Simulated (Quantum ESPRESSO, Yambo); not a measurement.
Planning a run of Yambo 5.3.0 on HgIBr (1T monolayer (Janus)). The input:

```
HF_and_locXC
gw0
dyson
ppa
em1d
rim_cut
rim_w
RandQpts= 3000000
RandGvec= 100 RL
CUTGeo= "slab z"
RandGvecW= 9 RL
EXXRLvcs= 76 Ry
VXCRLvcs= 304 Ry
Chimod= "HARTREE"
% BndsRnXp
 1 | 98 |
%
NGsBlkXp= 5.5 Ry
% LongDrXp
 1 | 1 | 0 |
%
% GbndRnge
 1 | 98 |
%
DysSolver= "n"
ExtendOut
PPAPntXp= 27.21138 eV
% QPkrange
 1 | 7 | 22 | 36 |
%
GfnQPdb= "E < ./gw2_fix/ndb.QP"
```

```sh
OMP_NUM_THREADS=1 mpirun -n 4 yambo -F gw3.in -J gw3,gw1_W -C gw3 > gw3.log
```

The stored states that it reads are on a 6×6×1 mesh. The cell holds 3 atoms: 1 Hg, 1 Br and 1 I. Cell: a = 4.264 Å, b = 4.264 Å, c = 15.000 Å, α = 90.0°, β = 90.0°, γ = 120.0°. Vacuum lies along c.

How long will it take on 4 MPI ranks of Arm Neoverse V1, shared host, and how much memory?

It took 15 min; on shared hardware allow 7.6 min to 30 min. Peak host memory was 4.7 GiB.

The screening grows as filled bands × empty bands × pairs of k points, times the square of the screening basis for the matrix.

[Paths, hosts, dates, memory and timing lines, banners, echoed tables and standing remarks are left out of the program output.]

[Logs are printed without paths, hosts, clocks, repeated set-up lines and the standing remarks that a program may print on its own settings, such as how far it seeks lower states.]

[Runs of the session that timed out or met a known fault of the program may be left out.]

[Hosts, paths, dates, database ids (printed as entryN), source tags and the programs' standing remarks are cut or masked in the printed files.]

[This study's Quantum ESPRESSO runs used version 7.5.]
